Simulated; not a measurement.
# NaCl (001) on SrIrO3(001): work function and capacitance

Aim: how a film of NaCl (001) changes the work function of SrIrO3(001), and how thick it looks to a field.

Method: plane-wave DFT, PBE, built-in PAW.

Report form: the programs' logs are mostly left out.

**1. Starting point**

The cell holds 15 atoms: 3 Sr, 9 O and 3 Ir. Its edges and angles: a = 3.988 Å, b = 3.988 Å, c = 27.799 Å, α = 90.0°, β = 90.0°, γ = 90.0°. Vacuum lies along c.

As a file:

```cif
data_structure
_symmetry_space_group_name_H-M 'P 1'
_symmetry_Int_Tables_number 1
_cell_length_a 3.9881
_cell_length_b 3.9881
_cell_length_c 27.7995
_cell_angle_alpha 90.000
_cell_angle_beta 90.000
_cell_angle_gamma 90.000
_cell_volume 442.15
loop_
_atom_site_label
_atom_site_type_symbol
_atom_site_fract_x
_atom_site_fract_y
_atom_site_fract_z
_atom_site_occupancy
Sr1 Sr 0.00000 0.00000 0.32375 1
O2 O 0.50000 0.50000 0.32375 1
Ir3 Ir 0.50000 0.50000 0.39425 1
O4 O 0.00000 0.50000 0.39425 1
O5 O 0.50000 0.00000 0.39425 1
Sr6 Sr 0.00000 0.00000 0.46475 1
O7 O 0.50000 0.50000 0.46475 1
Ir8 Ir 0.50000 0.50000 0.53525 1
O9 O 0.00000 0.50000 0.53525 1
O10 O 0.50000 0.00000 0.53525 1
Sr11 Sr 0.00000 0.00000 0.60575 1
O12 O 0.50000 0.50000 0.60575 1
Ir13 Ir 0.50000 0.50000 0.67625 1
O14 O 0.00000 0.50000 0.67625 1
O15 O 0.50000 0.00000 0.67625 1
```

**2. The bare metal**

The metal alone, strained to the film's lattice, gives the work function from which the change is counted. The dipole correction removes the false field that a one-sided slab makes across the periodic vacuum, so each face gets a flat vacuum level of its own.

Contents of input.yaml:

```yaml
crystal:
  lattice:
    - [3.98808225, 0.0, 0.0]
    - [0.0, 3.98808225, 0.0]
    - [0.0, 0.0, 27.7994904841]
  atoms:
    - { symbol: Sr, position: [0.0, 0.0, 0.3237469408] }
    - { symbol: O, position: [0.5, 0.5, 0.3237469408] }
    - { symbol: Ir, position: [0.5, 0.5, 0.3942481645] }
    - { symbol: O, position: [0.0, 0.5, 0.3942481645] }
    - { symbol: O, position: [0.5, 0.0, 0.3942481645] }
    - { symbol: Sr, position: [0.0, 0.0, 0.4647493882] }
    - { symbol: O, position: [0.5, 0.5, 0.4647493882] }
    - { symbol: Ir, position: [0.5, 0.5, 0.5352506118] }
    - { symbol: O, position: [0.0, 0.5, 0.5352506118] }
    - { symbol: O, position: [0.5, 0.0, 0.5352506118] }
    - { symbol: Sr, position: [0.0, 0.0, 0.6057518355] }
    - { symbol: O, position: [0.5, 0.5, 0.6057518355] }
    - { symbol: Ir, position: [0.5, 0.5, 0.6762530592] }
    - { symbol: O, position: [0.0, 0.5, 0.6762530592] }
    - { symbol: O, position: [0.5, 0.0, 0.6762530592] }
kpoints:
  mp_grid: { grid: [8, 8, 1] }
hamiltonian:
  xc: pbe
scf:
  occupations: { method: fermi_dirac, width: 0.1 }
  convergence: { dr2_threshold: 1.0e-09 }
efield:
  axis: 3
  dipole_correction: true
  ramp_position: 0.97
  ramp_width: 0.06
relax:
  f_tol: 0.01
  max_steps: 90
  constraints: [{ sites: [0, 1, 2, 3, 4] }]
output:
  write_potential: true
  write_density: true
  volumetric_format: npy
```

Command:

```sh
> dft run input.yaml --threads 4 --pin off --max-ram 12288MiB --backend cpu --events-out ev --progress --plain --runs-dir out
```

Run time: 3.6 min. Hardware: 4 threads of Arm Neoverse V1, shared host; peak memory 1.2 GiB.

This run has no spin polarisation although its electron count is odd.

The steps of the relaxation:

```
step  energy less that of the first step (eV)  largest force component (eV/Å)
   1                                   0.0000                          1.1796
   2                                  -0.1450                          1.1236
   3                                  -0.3095                          1.0397
   4                                  -0.5216                          0.8847
   5                                  -0.6790                          0.2618
   6                                  -0.7299                          0.6828
   7                                  -0.7708                          0.1902
   8                                  -0.7776                          0.1956
   9                                  -0.7827                          0.0770
  10                                  -0.7847                          0.0758
  11                                  -0.7850                          0.0052
```

Forces are held to the 8 operations that the run works with; a distortion that breaks them can't arise in this run.

The atoms that moved most (Å):

```
atom     dx     dy     dz  length
Ir13  0.000  0.000  0.932   0.932
Sr11  0.000  0.000  0.848   0.848
 O15  0.000  0.000  0.822   0.822
 O14  0.000  0.000  0.822   0.822
 Ir8  0.000  0.000  0.194   0.194
 Sr6  0.000  0.000  0.188   0.188
 O12  0.000  0.000  0.165   0.165
  O7  0.000  0.000  0.052   0.052
```

Final coordinates:

```cif
data_structure
_symmetry_space_group_name_H-M 'P 1'
_symmetry_Int_Tables_number 1
_cell_length_a 3.9881
_cell_length_b 3.9881
_cell_length_c 27.7995
_cell_angle_alpha 90.000
_cell_angle_beta 90.000
_cell_angle_gamma 90.000
_cell_volume 442.15
loop_
_atom_site_label
_atom_site_type_symbol
_atom_site_fract_x
_atom_site_fract_y
_atom_site_fract_z
_atom_site_occupancy
Sr1 Sr 0.00000 0.00000 0.32375 1
O2 O 0.50000 0.50000 0.32375 1
Ir3 Ir 0.50000 0.50000 0.39425 1
O4 O 0.00000 0.50000 0.39425 1
O5 O 0.50000 0.00000 0.39425 1
Sr6 Sr 0.00000 0.00000 0.47151 1
O7 O 0.50000 0.50000 0.46662 1
Ir8 Ir 0.50000 0.50000 0.54224 1
O9 O 0.00000 0.50000 0.53617 1
O10 O 0.50000 0.00000 0.53617 1
Sr11 Sr 0.00000 0.00000 0.63624 1
O12 O 0.50000 0.50000 0.61168 1
Ir13 Ir 0.50000 0.50000 0.70976 1
O14 O 0.00000 0.50000 0.70582 1
O15 O 0.50000 0.00000 0.70582 1
```

This step gave:

```yaml
energy_at_zero_smearing: -51543.9000 eV
work_function_upper_face: 5.871 eV
work_function_lower_face: 1.462 eV
dipole_along_the_normal: -0.3875 e·Å
step_between_the_vacuum_levels: 4.409 eV
```

Running mean over 3.92 and then 2.82 Å of the planar mean; the ramp of the sawtooth is left out. Electron's electrostatic potential energy less the Fermi level against z:

z (Å), electron's electrostatic potential energy less the Fermi level (eV) and a bar from the least value:
```
        4       1.44 ####################
        5       1.35 ####################
        6       0.56 ###################
        7      -1.21 ###############
        8      -3.70 #########
        9      -6.12 ####
       10      -7.50 #
       11      -7.99 
       12      -7.73 #
       13      -7.74 #
       14      -7.23 ##
       15      -6.86 ##
       16      -6.20 ####
       17      -6.26 ####
       18      -6.28 ####
       19      -5.42 ######
       20      -3.17 ##########
       21       0.38 ##################
       22       3.27 ########################
       23       5.30 #############################
       24       5.83 ##############################
```

The relaxation took 11 steps and lowered the energy by 0.78 eV; the largest force on the free atoms ends at 0.0052 eV/Å.

The work function of the upper face is 5.87 eV.

**3. Film on the metal, relaxed, 17 atoms, units 1**

System of this step: 1 unit of NaCl (001) on SrIrO3(001). The cell holds 17 atoms: 3 Sr, 9 O, 3 Ir, 1 Na and 1 Cl. Cell: a = 3.988 Å, b = 3.988 Å, c = 30.351 Å, α = 90.0°, β = 90.0°, γ = 90.0°. Regions: metal, 15 atoms (3 Sr, 9 O and 3 Ir); film, 2 atoms (1 Na and 1 Cl). Vacuum lies along c.

The structure is relaxed first, because levels and dipoles at a surface follow the positions of the outer atoms.

input.yaml, the sections that differ from step 2:

```yaml
crystal:
  lattice:
    - [3.98808225, 0.0, 0.0]
    - [0.0, 3.98808225, 0.0]
    - [0.0, 0.0, 30.3509904841]
  atoms:
    - { symbol: Sr, position: [0.0, 0.0, 0.296530685] }
    - { symbol: O, position: [0.5, 0.5, 0.296530685] }
    - { symbol: Ir, position: [0.5, 0.5, 0.3611051212] }
    - { symbol: O, position: [0.0, 0.5, 0.3611051212] }
    - { symbol: O, position: [0.5, 0.0, 0.3611051212] }
    - { symbol: Sr, position: [0.0, 0.0, 0.4256795573] }
    - { symbol: O, position: [0.5, 0.5, 0.4256795573] }
    - { symbol: Ir, position: [0.5, 0.5, 0.4902539935] }
    - { symbol: O, position: [0.0, 0.5, 0.4902539935] }
    - { symbol: O, position: [0.5, 0.0, 0.4902539935] }
    - { symbol: Sr, position: [0.0, 0.0, 0.5548284296] }
    - { symbol: O, position: [0.5, 0.5, 0.5548284296] }
    - { symbol: Ir, position: [0.5, 0.5, 0.6194028657] }
    - { symbol: O, position: [0.0, 0.5, 0.6194028657] }
    - { symbol: O, position: [0.5, 0.0, 0.6194028657] }
    - { symbol: Na, position: [0.0, 0.0, 0.703469315] }
    - { symbol: Cl, position: [0.5, 0.5, 0.703469315] }
# kpoints, hamiltonian, scf, efield, relax, output: as in step 2
```

Run time: 3.6 min. Hardware: 4 threads; peak memory 1.5 GiB; 14 min of CPU time.

Step by step:

```
step  energy less that of the first step (eV)  largest force component (eV/Å)
   1                                   0.0000                          0.9321
   2                                  -0.2550                          0.9841
   3                                  -0.4880                          0.8178
   4                                  -0.6680                          0.5772
   5                                  -0.7237                          0.4594
   6                                  -0.7330                          0.2802
   7                                  -0.7372                          0.0781
   8                                  -0.7378                          0.0222
   9                                  -0.7379                          0.0064
```

Forces are held to the 8 operations that the run works with; a distortion that breaks them can't arise in this run.

The atoms that moved most (Å):

```
atom     dx     dy      dz  length
Na16  0.000  0.000  -0.780   0.780
Ir13  0.000  0.000   0.304   0.304
Sr11  0.000  0.000   0.231   0.231
 O12  0.000  0.000   0.172   0.172
 Ir8  0.000  0.000   0.142   0.142
 Sr6  0.000  0.000   0.117   0.117
Cl17  0.000  0.000   0.103   0.103
  O7  0.000  0.000   0.089   0.089
```

This step gave:

| Property | Result |
| --- | --- |
| energy at zero smearing | -54113.8153 eV |
| work function, upper face | 4.146 eV |
| work function, lower face | 1.552 eV |
| dipole along the normal | -0.2280 e·Å |
| step between the vacuum levels | 2.594 eV |

Running mean over 3.92 and then 2.82 Å of the planar mean; the ramp of the sawtooth is left out. Electron's electrostatic potential energy less the Fermi level against z:

```
z (Å)  electron's electrostatic potential energy less the Fermi level (eV)
    4                                                                 1.52
    5                                                                 1.41
    6                                                                0.599
    7                                                                -1.21
    8                                                                -3.72
    9                                                                -6.17
   10                                                                -7.64
   11                                                                -8.19
   12                                                                -8.00
   13                                                                -8.03
   14                                                                -7.92
   15                                                                -7.96
   16                                                                -7.81
   17                                                                -7.85
   18                                                                -7.57
   19                                                                -6.98
   20                                                                -5.43
   21                                                                -3.15
   22                                                               -0.495
   23                                                                 1.79
   24                                                                 3.28
   25                                                                 4.03
   26                                                                 4.14
   27                                                                 4.13
```

The relaxation took 9 steps and lowered the energy by 0.74 eV; the largest force on the free atoms ends at 0.0064 eV/Å.

The work function is now 4.15 eV, -1.72 eV from the bare metal.

**4. Single point, 17 atoms, units 1, field 0.1 V/Å**

A sawtooth potential applies the field, turning back in the middle of the vacuum. With the dipole correction the typed value is the field outside the slab. The induced dipole is small, so the SCF threshold is tight.

Contents of input.yaml:

```yaml
crystal:
  lattice:
    - [3.98808225, 0.0, 0.0]
    - [0.0, 3.98808225, 0.0]
    - [0.0, 0.0, 30.3509904841]
  atoms:
    - { symbol: Sr, position: [0.0, 0.0, 0.296530685] }
    - { symbol: O, position: [0.5, 0.5, 0.296530685] }
    - { symbol: Ir, position: [0.5, 0.5, 0.3611051212] }
    - { symbol: O, position: [0.0, 0.5, 0.3611051212] }
    - { symbol: O, position: [0.5, 0.0, 0.3611051212] }
    - { symbol: Sr, position: [0.0, 0.0, 0.429528531] }
    - { symbol: O, position: [0.5, 0.5, 0.4286026745] }
    - { symbol: Ir, position: [0.5, 0.5, 0.4949318999] }
    - { symbol: O, position: [0.0, 0.5, 0.491251479] }
    - { symbol: O, position: [0.5, 0.0, 0.491251479] }
    - { symbol: Sr, position: [0.0, 0.0, 0.5624234709] }
    - { symbol: O, position: [0.5, 0.5, 0.5605013746] }
    - { symbol: Ir, position: [0.5, 0.5, 0.6294237579] }
    - { symbol: O, position: [0.0, 0.5, 0.620246306] }
    - { symbol: O, position: [0.5, 0.0, 0.620246306] }
    - { symbol: Na, position: [0.0, 0.0, 0.6777839449] }
    - { symbol: Cl, position: [0.5, 0.5, 0.7068489752] }
kpoints:
  mp_grid: { grid: [8, 8, 1] }
hamiltonian:
  xc: pbe
scf:
  occupations: { method: fermi_dirac, width: 0.1 }
  convergence: { dr2_threshold: 1.0e-10 }
efield:
  axis: 3
  dipole_correction: true
  ramp_position: 0.97
  ramp_width: 0.06
  amplitude: 0.1
output:
  write_potential: true
  write_density: true
  volumetric_format: npy
```

Elapsed: 64 s, on 4 threads; peak memory 1.6 GiB.

Numbers from this step:

| Item | Value |
| --- | --- |
| energy at zero smearing | -54113.7970 eV |
| dipole along the normal | -0.07588 e·Å |

The dipole is -0.0759 e·Å.

**5. Single point, 17 atoms, units 1, field -0.1 V/Å**

input.yaml: that of step 4 with these lines changed.

```diff
@@ -35,3 +35,3 @@
   ramp_width: 0.06
-  amplitude: 0.1
+  amplitude: -0.1
 output:
```

Run time: 62 s. Hardware: 4 threads; peak memory 1.6 GiB; 4 min of CPU time.

This step gave:

```
energy at zero smearing : -54113.8453 eV
dipole along the normal : -0.3682 e·Å
```

The dipole is -0.368 e·Å.

(Continued in part 2 of 3.)

[Logs are printed without paths, hosts, clocks, repeated set-up lines and the standing remarks that a program may print on its own settings, such as how far it seeks lower states.]

[Hosts, paths, dates, database ids (printed as entryN), source tags and the programs' standing remarks are cut or masked in the printed files.]

[Maps of the electrostatic potential energy from the program leave out the sawtooth potential of an applied field or a dipole correction, so their vacuum need not be flat; planar profiles and work functions include it.]
